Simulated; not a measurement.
# Is the response still linear at 0.35 V/Å? puckered SnTe bilayer, AB

The dipole of a slab grows in proportion to a weak field along its normal. Does the weak-field slope carry to a strong field?

**Method.** Plane waves with PAW datasets (the program's set soft_2), LDA; atoms held at their relaxed places, 18 Å of vacuum, dipole correction, cell area 19.78 Å², 10×10 k-points, smearing 0.05 eV. Without field the slab has a gap of 0.32 eV.

| run | field (V/Å) | dipole (e·Å) |
| --- | --- | --- |
| run 1 | −0.10 | −0.12639 |
| run 2 | 0.00 | 0.00000 |
| run 3 | 0.10 | 0.12639 |
| run 4 | 0.35 | ? |

**Question.** What value belongs in the row marked “?”, and how far can the other rows tell?

A least-squares line through the 3 rows shown has slope 1.263900 and intercept 0.000000; no row lies more than 0.00001 e·Å off it. A perfect conductor with that slope would be 180.95 × 1.26390 / 19.78 = 11.56 Å thick. At 0.35 it gives 1.263900 × 0.35 + 0.000000 = 0.44236 e·Å, beyond the rows fitted. Rounding and scatter of the rows alone allow about ±0.00002 e·Å there.

The run itself gives 0.44262 e·Å: a miss of +0.00026 e·Å. That is under 1 % of the induced dipole, so the response is still linear.

Caveats: Ions are held, so this is the electronic response. Of the series that stay linear within 1 %, this collection keeps about one in seven, and it keeps all that bend. With a small gap or none the response hangs on mesh and smearing, which were not varied here. Spin-orbit coupling is left out, which changes the bands of elements this heavy.

Measured cost of this study's runs, whether or not they are used above (SnTe, 8 atoms, cutoff 420 eV), all on 4 threads of Arm Neoverse V1, shared host:

| run | level | k-mesh | runs | wall time |
| --- | --- | --- | --- | --- |
| cell relaxation | LDA | 8×8×1 | 1 | 13 min |
| SCF, bands and DOS | LDA | 10×10×1 | 2 | 2.1 to 2.4 min each |
| SCF and bands | LDA | 10×10×1 | 4 | 2 to 2.1 min each |
| relaxation of atoms | LDA | 8×8×1 | 2 | 2.8 to 3 min each |
| SCF and bands | PBE, spin-orbit | 8×8×1 | 2 | 12 to 17 min each |
